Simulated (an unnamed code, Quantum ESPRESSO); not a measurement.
# puckered SnS, 1 layer: the gap along the path at a withheld member of a series

**Set-up.** Quantum ESPRESSO 7.5, PBE, GBRV ultrasoft. Cell and atoms are first relaxed; each strained cell is then held, the other axis too, and the atoms relax in it. A periodic run with 15 Å of vacuum in the starting cell gives the vacuum levels, and bands follow along a path. The series steps strain along the second axis.

| strain along the second axis | gap along the path (eV) |
| --- | --- |
| -4 % | 1.194 |
| -3 % | 1.243 |
| -2 % | 1.258 |
| -1 % | 1.343 |
| 0 % | 1.440 |
| 1 % | 1.510 |
| 2 % | 1.498 |
| 4 % | 1.462 |

To predict: What is the gap along the path at 3 %?

**Fit.** The rows at 2 % and 4 % give a slope of (1.462 − (1.498))/(4 − (2)) = −0.018, so a straight line gives 1.480 eV. A parabola through these and the row at 1 % gives 1.482 eV.

**Check.** 1.479 eV. The line misses by +0.001 and the parabola by +0.003 eV. The line does better here.

**Limits.** Semilocal gaps are too small; the 1×1 cell can't ripple over many cells under compression as a free sheet would. No spin-orbit coupling. The relaxed reference cell is not at the least energy of this series, so the strains count from a biased zero.

Measured cost of this study's runs, whether or not they are used above (PBE, SnS, 4 atoms), all on 4 MPI ranks of Intel Xeon Platinum 8259CL at 2.50GHz (Skylake/Cascade Lake), shared host:

| program | run | k-mesh | cutoff | runs | wall time |
| --- | --- | --- | --- | --- | --- |
| Quantum ESPRESSO's pw.x | relaxation of atoms | 8×8×1 | 50 Ry | 9 | 65 s to 15 min each |
| Quantum ESPRESSO's pw.x | SCF | 8×8×1 | 40 Ry | 9 | 38 to 48 s each |
| Quantum ESPRESSO's pp.x | post-processing | – | – | 9 | 1.7 to 1.8 s each |
| Quantum ESPRESSO's pw.x | bands at fixed density | – | 40 Ry | 9 | 49 to 59 s each |

Each time is that of one step. Some steps read the files of earlier runs, which need not all be listed here.
